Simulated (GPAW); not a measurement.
## Screening of a field by 2H-WOS monolayer

Wanted: the out-of-plane polarisability of 2H-WOS monolayer.

Calculated with GPAW 26.7.0; GPAW, PAW setups; layer in a repeated cell with vacuum, relaxation of atoms and in-plane cell, in the first sound run; inputs show where later runs differ.

### 1. Set-up

The cell holds 3 atoms: 1 S, 1 W and 1 O. Its edges and angles: a = 3.053 Å, b = 3.053 Å, c = 17.022 Å, α = 90.0°, β = 90.0°, γ = 120.0°. Vacuum lies along c.

### 2. Relaxation

The atoms are relaxed first, since the surface dipole, and with it the work function, follows the positions of the outer layers.

Contents of run.py:

```python
import json
import numpy as np
from ase import Atoms
from ase.filters import FrechetCellFilter
from ase.optimize import BFGS
from gpaw import GPAW, PW

slab = Atoms(
    ['S', 'W', 'O'],
    positions=[
        [-0.00000, 1.76262, 7.00000],
        [0.00000, 0.00000, 8.81216],
        [-0.00000, 1.76262, 10.02220]],
    cell=[[3.05296, 0.0, 0.0], [-1.52648, 2.64394, 0.0], [0.0, 0.0, 17.0222]],
    pbc=[True, True, True])

slab.calc = GPAW(mode=PW(600), xc='PBE', kpts={'size': (12, 12, 1), 'gamma': True},
                 occupations={'name': 'fermi-dirac', 'width': 0.05}, nbands='160%',
                 convergence={'density': 1e-05}, maxiter=200,
                 symmetry={'tolerance': 1e-3}, txt='slab.txt')
result = {}
# The in-plane cell is free; stress needs a cell that repeats along all three vectors
path = []
opt = BFGS(FrechetCellFilter(slab, mask=[1, 1, 0, 0, 0, 1]), maxstep=0.2)
opt.attach(lambda: path.append((slab.get_potential_energy(), slab.positions.tolist(), slab.get_forces().tolist())))
result['relaxed'] = bool(opt.run(fmax=0.02, steps=45))
result['path'] = path
result['cell'] = slab.cell.tolist()
print('in-plane lattice', slab.cell.cellpar().round(4)[[0, 1, 5]])
energy = slab.get_potential_energy()
fermi = slab.calc.get_fermi_level()
v = slab.calc.get_electrostatic_potential().mean((0, 1)) - fermi
n = slab.calc.get_pseudo_density().mean((0, 1))
L = slab.cell[2, 2]
z = np.arange(len(v)) * L / len(v)
low, high = slab.positions[:, 2].min(), slab.positions[:, 2].max()
below, above = np.interp([low - 4.8, high + 4.8], z, v)
slopes = [np.interp(x, z, np.gradient(v, z)) for x in (low - 4.8, high + 4.8)]
eps = np.array([[slab.calc.get_eigenvalues(k, s) for k in range(len(slab.calc.get_ibz_k_points()))]
                for s in range(slab.calc.get_number_of_spins())]) - fermi
top, bottom = eps[eps < 0].max(), eps[eps > 0].min()
dipole = slab.get_dipole_moment()[2]
print(f'energy {energy:.4f} eV, Fermi level {fermi:.4f} eV, dipole {dipole:.5f} e A')
print(f'potential 4.8 A off the faces, from the Fermi level: lower {below:.4f} eV, upper {above:.4f} eV')
print(f'slope of the potential there: lower {slopes[0]:.5f}, upper {slopes[1]:.5f} eV/A')
print(f'nearest levels on the mesh: {top:.4f} and {bottom:.4f} eV')
print('magnetic moment', round(slab.get_magnetic_moment(), 3))
result.update(energy=energy, fermi=fermi, dipole=dipole, below=below, above=above, slopes=slopes, edges=[top, bottom],
              z=z.tolist(), v=v.tolist(), n=n.tolist(), positions=slab.positions.tolist(),
              forces=slab.get_forces(apply_constraint=False).tolist(), moments=slab.get_magnetic_moments().tolist())
json.dump(result, open('result.json', 'w'))
```

The run is started by

```
> OMP_NUM_THREADS=1 OPENBLAS_NUM_THREADS=1 python run.py
```

The log of the run:

```text
Step          Energy          fmax
BFGS:    0      -24.257583        3.103652
BFGS:    1      -24.478012        2.113389
BFGS:    2      -24.618915        1.371283
BFGS:    3      -24.648346        0.254862
BFGS:    4      -24.649180        0.079180
BFGS:    5      -24.649189        0.027457
BFGS:    6      -24.649428        0.024363
BFGS:    7      -24.649794        0.011821
in-plane lattice [  2.9902   2.9902 120.    ]
energy -24.6498 eV, Fermi level -0.0840 eV, dipole -0.09591 e A
potential 4.8 A off the faces, from the Fermi level: lower 4.5209 eV, upper 5.1276 eV
slope of the potential there: lower -0.13203, upper -0.13144 eV/A
nearest levels on the mesh: -0.8233 and 0.8494 eV
magnetic moment 0.0
```

Wall time 5.1 min (1 thread of Arm Neoverse V1, shared host); peak memory 0.3 GiB.

Numbers from this step:

| Property | Result |
| --- | --- |
| dipole along the normal | -0.09591 e·Å |
| levels nearest the Fermi level on the mesh | -0.8233, 0.8494 eV from the Fermi level |

Table of electrostatic potential energy of an electron (without an applied field's), less the Fermi level, planar mean by z:

z (Å), electrostatic potential energy of an electron (without an applied field's), less the Fermi level, planar mean (eV) and a bar from the least value:
```
        0        4.8 #############################
        1        4.7 #############################
        2        4.6 #############################
        3        4.4 #############################
        4        4.3 #############################
        5        4.1 #############################
        6        2.4 ###########################
        7      -21.1 ####
        8       -9.0 ################
        9      -24.8 
       10      -11.3 #############
       11        5.1 ##############################
       12        5.5 ##############################
       13        5.4 ##############################
       14        5.2 ##############################
       15        5.1 ##############################
       16        5.0 #############################
```

Pseudo valence density, planar mean against z:

z (Å), pseudo valence density, planar mean (e/Å³) and a bar:
```
        4       0.00 
        5       0.00 
        6       0.09 ##
        7       0.45 ##########
        8       0.55 ############
        9       1.37 ##############################
       10       0.93 ####################
       11       0.04 #
       12       0.00 
       13       0.00
```

The relaxation lowered the energy of the cell by 0.392 eV (energies extrapolated to zero smearing; the optimiser's log prints free energies). The largest force left on a free atom is 0.012 eV/Å.

### 3. Plane waves, PBE

The work function is the vacuum plateau of the electrostatic potential less the Fermi level; a dipole layer lets the two faces have plateaus of their own.

This step: GPAW, PAW setups; slab in vacuum (GPAW 26.7.0).

The cell differs from the one that the last finished run ended in (c 17.022 → 16.813 Å).

run.py: that of step 2 with these lines changed.

```diff
@@ -3,4 +3,2 @@
 from ase import Atoms
-from ase.filters import FrechetCellFilter
-from ase.optimize import BFGS
 from gpaw import GPAW, PW
@@ -10,21 +8,14 @@
     positions=[
-        [-0.00000, 1.76262, 7.00000],
-        [0.00000, 0.00000, 8.81216],
-        [-0.00000, 1.76262, 10.02220]],
-    cell=[[3.05296, 0.0, 0.0], [-1.52648, 2.64394, 0.0], [0.0, 0.0, 17.0222]],
-    pbc=[True, True, True])
+        [-0.00000, 1.72636, 7.00000],
+        [0.00000, -0.00000, 8.64129],
+        [0.00000, 1.72636, 9.81273]],
+    cell=[[2.99015, 0.0, 0.0], [-1.49508, 2.58955, 0.0], [0.0, 0.0, 16.8127]],
+    pbc=[True, True, False])
 
-slab.calc = GPAW(mode=PW(600), xc='PBE', kpts={'size': (12, 12, 1), 'gamma': True},
+slab.calc = GPAW(mode=PW(500), xc='PBE', kpts={'size': (12, 12, 1), 'gamma': True},
                  occupations={'name': 'fermi-dirac', 'width': 0.05}, nbands='160%',
                  convergence={'density': 1e-05}, maxiter=200,
+                 poissonsolver={'dipolelayer': 'xy'},
                  symmetry={'tolerance': 1e-3}, txt='slab.txt')
 result = {}
-# The in-plane cell is free; stress needs a cell that repeats along all three vectors
-path = []
-opt = BFGS(FrechetCellFilter(slab, mask=[1, 1, 0, 0, 0, 1]), maxstep=0.2)
-opt.attach(lambda: path.append((slab.get_potential_energy(), slab.positions.tolist(), slab.get_forces().tolist())))
-result['relaxed'] = bool(opt.run(fmax=0.02, steps=45))
-result['path'] = path
-result['cell'] = slab.cell.tolist()
-print('in-plane lattice', slab.cell.cellpar().round(4)[[0, 1, 5]])
 energy = slab.get_potential_energy()
```

The log of the run:

```text
energy -24.2991 eV, Fermi level -0.0413 eV, dipole -0.07134 e A
potential 4.8 A off the faces, from the Fermi level: lower 4.0163 eV, upper 5.6857 eV
slope of the potential there: lower -0.00017, upper 0.00079 eV/A
nearest levels on the mesh: -0.8181 and 0.8438 eV
magnetic moment 0.0
```

The job ended after 28 s (1 thread; peak memory 0.19 GiB).

This step gave:

| Property | Result |
| --- | --- |
| dipole along the normal | -0.07134 e·Å |
| levels nearest the Fermi level on the mesh | -0.8181, 0.8438 eV from the Fermi level |
| upper work function | 5.686 eV |
| lower work function | 4.016 eV |
| upper ionisation energy | 6.504 eV |

Table of electrostatic potential energy of an electron (without an applied field's), less the Fermi level, planar mean by z:

```tsv
z (Å)	electrostatic potential energy of an electron (without an applied field's), less the Fermi level, planar mean (eV)
0.0	4.85
0.5	4.02
1.0	4.02
1.5	4.02
2.0	4.02
2.5	4.02
3.0	4.02
3.5	4.02
4.0	4.01
4.5	3.99
5.0	3.91
5.5	3.52
6.0	1.57
6.5	-7.15
7.0	-23.2
7.5	-9.95
8.0	-11.7
8.5	-27.1
9.0	-20.8
9.5	-10.7
10.0	-7.48
10.5	3.53
11.0	5.36
11.5	5.63
12.0	5.67
12.5	5.68
13.0	5.68
13.5	5.68
14.0	5.69
14.5	5.69
15.0	5.69
15.5	5.69
16.0	5.69
16.5	5.53
```

Table of pseudo valence density, planar mean by z:

```tsv
z (Å)	pseudo valence density, planar mean (e/Å³)
3	1.3e-5
4	2.5e-4
5	0.00570
6	0.134
7	0.455
8	0.615
9	1.10
10	0.804
11	0.0255
12	6.2e-4
13	2.2e-5
```

The layer is gapped, so the Fermi level lies somewhere inside the gap, set by smearing and numerics, and these work functions are no property of the material; the band edges below the vacuum level are. The potential is flat to 7.9e-4 eV/Å where it is read, so the vacuum is wide enough.

### 4. In a field

A uniform field along the normal polarises the slab; the atoms stay fixed, so this is the electronic response alone.

run.py: that of step 3 with these lines changed.

```diff
@@ -4,2 +4,3 @@
 from gpaw import GPAW, PW
+from gpaw.external import ConstantElectricField
 
@@ -18,2 +19,3 @@
                  poissonsolver={'dipolelayer': 'xy'},
+                 external=ConstantElectricField(-0.2, [0, 0, 1]),
                  symmetry={'tolerance': 1e-3}, txt='slab.txt')
```

The log of the run:

```text
energy -24.3171 eV, Fermi level -0.0086 eV, dipole -0.10829 e A
potential 4.8 A off the faces, from the Fermi level: lower 3.5396 eV, upper 6.0690 eV
slope of the potential there: lower -0.00016, upper 0.00079 eV/A
nearest levels on the mesh: -0.8235 and 0.8469 eV
magnetic moment 0.0
```

The job ended after 1.7 min (1 thread; peak memory 0.33 GiB).

This step gave:

- dipole along the normal: -0.1083 e·Å
- levels nearest the Fermi level on the mesh: -0.8235, 0.8469 eV from the Fermi level
- potential below the slab, the applied field's own ramp left out: 3.540 eV from the Fermi level
- potential above the slab, the applied field's own ramp left out: 6.069 eV from the Fermi level

The electrostatic potential energy of an electron (without an applied field's), less the Fermi level, planar mean by z:

```tsv
z (Å)	electrostatic potential energy of an electron (without an applied field's), less the Fermi level, planar mean (eV)
0.0	4.80
0.5	3.54
1.0	3.54
1.5	3.54
2.0	3.54
2.5	3.54
3.0	3.54
3.5	3.54
4.0	3.54
4.5	3.52
5.0	3.44
5.5	3.07
6.0	1.15
6.5	-7.50
7.0	-23.5
7.5	-10.1
8.0	-11.7
8.5	-27.1
9.0	-20.7
9.5	-10.5
10.0	-7.19
10.5	3.87
11.0	5.73
11.5	6.01
12.0	6.06
12.5	6.06
13.0	6.07
13.5	6.07
14.0	6.07
14.5	6.07
15.0	6.07
15.5	6.07
16.0	6.07
16.5	5.83
```

Force by atom:

```tsv
atom	x (eV/Å)	y (eV/Å)	z (eV/Å)	size
S1	0.0000	0.0000	-0.0055	0.0055
W2	-0.0002	0.0000	-0.0470	0.0470
O3	-0.0006	0.0004	0.0711	0.0711
```

The dipole is now -0.108 e Å, against -0.071 in the run without a field.

### 5. In a field

run.py: that of step 4 with these lines changed.

```diff
@@ -19,3 +19,3 @@
                  poissonsolver={'dipolelayer': 'xy'},
-                 external=ConstantElectricField(-0.2, [0, 0, 1]),
+                 external=ConstantElectricField(-0.1, [0, 0, 1]),
                  symmetry={'tolerance': 1e-3}, txt='slab.txt')
```

The log of the run:

```text
energy -24.3072 eV, Fermi level -0.0247 eV, dipole -0.08990 e A
potential 4.8 A off the faces, from the Fermi level: lower 3.7774 eV, upper 5.8770 eV
slope of the potential there: lower -0.00016, upper 0.00079 eV/A
nearest levels on the mesh: -0.8208 and 0.8453 eV
magnetic moment 0.0
```

Wall time 1.7 min (1 thread); peak memory 0.33 GiB.

This step gave:

```
dipole along the normal                                         : -0.08990 e·Å
levels nearest the Fermi level on the mesh                      : -0.8208, 0.8453 eV from the Fermi level
potential below the slab, the applied field's own ramp left out : 3.777 eV from the Fermi level
potential above the slab, the applied field's own ramp left out : 5.877 eV from the Fermi level
```

Table of electrostatic potential energy of an electron (without an applied field's), less the Fermi level, planar mean by z:

```tsv
z (Å)	electrostatic potential energy of an electron (without an applied field's), less the Fermi level, planar mean (eV)
0.0	4.83
0.5	3.78
1.0	3.78
1.5	3.78
2.0	3.78
2.5	3.78
3.0	3.78
3.5	3.78
4.0	3.77
4.5	3.76
5.0	3.68
5.5	3.29
6.0	1.36
6.5	-7.33
7.0	-23.4
7.5	-10.0
8.0	-11.7
8.5	-27.1
9.0	-20.7
9.5	-10.6
10.0	-7.33
10.5	3.70
11.0	5.54
11.5	5.82
12.0	5.86
12.5	5.87
13.0	5.88
13.5	5.88
14.0	5.88
14.5	5.88
15.0	5.88
15.5	5.88
16.0	5.88
16.5	5.68
```

The dipole is now -0.0899 e Å, against -0.071 in the run without a field.

### 6. Field on

run.py: that of step 5 with these lines changed.

```diff
@@ -19,3 +19,3 @@
                  poissonsolver={'dipolelayer': 'xy'},
-                 external=ConstantElectricField(-0.1, [0, 0, 1]),
+                 external=ConstantElectricField(-0.05, [0, 0, 1]),
                  symmetry={'tolerance': 1e-3}, txt='slab.txt')
```

The log of the run:

```text
energy -24.3029 eV, Fermi level -0.0330 eV, dipole -0.08070 e A
potential 4.8 A off the faces, from the Fermi level: lower 3.8967 eV, upper 5.7813 eV
slope of the potential there: lower -0.00017, upper 0.00079 eV/A
nearest levels on the mesh: -0.8194 and 0.8446 eV
magnetic moment 0.0
```

It took 1.7 min on 1 thread; peak memory 0.33 GiB.

### 7. In a field

run.py: that of step 6 with these lines changed.

```diff
@@ -19,3 +19,3 @@
                  poissonsolver={'dipolelayer': 'xy'},
-                 external=ConstantElectricField(-0.05, [0, 0, 1]),
+                 external=ConstantElectricField(0.05, [0, 0, 1]),
                  symmetry={'tolerance': 1e-3}, txt='slab.txt')
```

The log of the run:

```text
energy -24.2958 eV, Fermi level -0.0500 eV, dipole -0.06228 e A
potential 4.8 A off the faces, from the Fermi level: lower 4.1363 eV, upper 5.5904 eV
slope of the potential there: lower -0.00018, upper 0.00080 eV/A
nearest levels on the mesh: -0.8167 and 0.8432 eV
magnetic moment 0.0
```

It took 1.7 min on 1 thread; peak memory 0.33 GiB.

### 8. Field on

run.py: that of step 7 with these lines changed.

```diff
@@ -19,3 +19,3 @@
                  poissonsolver={'dipolelayer': 'xy'},
-                 external=ConstantElectricField(0.05, [0, 0, 1]),
+                 external=ConstantElectricField(0.1, [0, 0, 1]),
                  symmetry={'tolerance': 1e-3}, txt='slab.txt')
```

The log of the run:

```text
energy -24.2929 eV, Fermi level -0.0587 eV, dipole -0.05306 e A
potential 4.8 A off the faces, from the Fermi level: lower 4.2565 eV, upper 5.4951 eV
slope of the potential there: lower -0.00019, upper 0.00080 eV/A
nearest levels on the mesh: -0.8154 and 0.8424 eV
magnetic moment 0.0
```

Elapsed: 100 s, on 1 thread; peak memory 0.33 GiB.

Table of electrostatic potential energy of an electron (without an applied field's), less the Fermi level, planar mean by z:

z (Å), electrostatic potential energy of an electron (without an applied field's), less the Fermi level, planar mean (eV) and a bar from the least value:
```
      0.0        4.9 #############################
      0.5        4.3 #############################
      1.0        4.3 #############################
      1.5        4.3 #############################
      2.0        4.3 #############################
      2.5        4.3 #############################
      3.0        4.3 #############################
      3.5        4.3 #############################
      4.0        4.3 #############################
      4.5        4.2 #############################
      5.0        4.1 #############################
      5.5        3.7 ############################
      6.0        1.8 ###########################
      6.5       -7.0 ###################
      7.0      -23.1 ####
      7.5       -9.9 ################
      8.0      -11.6 ##############
      8.5      -27.2 
      9.0      -20.8 ######
      9.5      -10.8 ###############
     10.0       -7.6 ##################
     10.5        3.4 ############################
     11.0        5.2 ##############################
     11.5        5.4 ##############################
     12.0        5.5 ##############################
     12.5        5.5 ##############################
     13.0        5.5 ##############################
     13.5        5.5 ##############################
     14.0        5.5 ##############################
     14.5        5.5 ##############################
     15.0        5.5 ##############################
     15.5        5.5 ##############################
     16.0        5.5 ##############################
     16.5        5.4 ##############################
```

The dipole is now -0.0531 e Å, against -0.071 in the run without a field.

[end of part 1 of 2]

[Logs are printed without paths, hosts, clocks, repeated set-up lines and the standing remarks that a program may print on its own settings, such as how far it seeks lower states.]

[Hosts, paths, dates, database ids (printed as entryN), source tags and the programs' standing remarks are cut or masked in the printed files.]
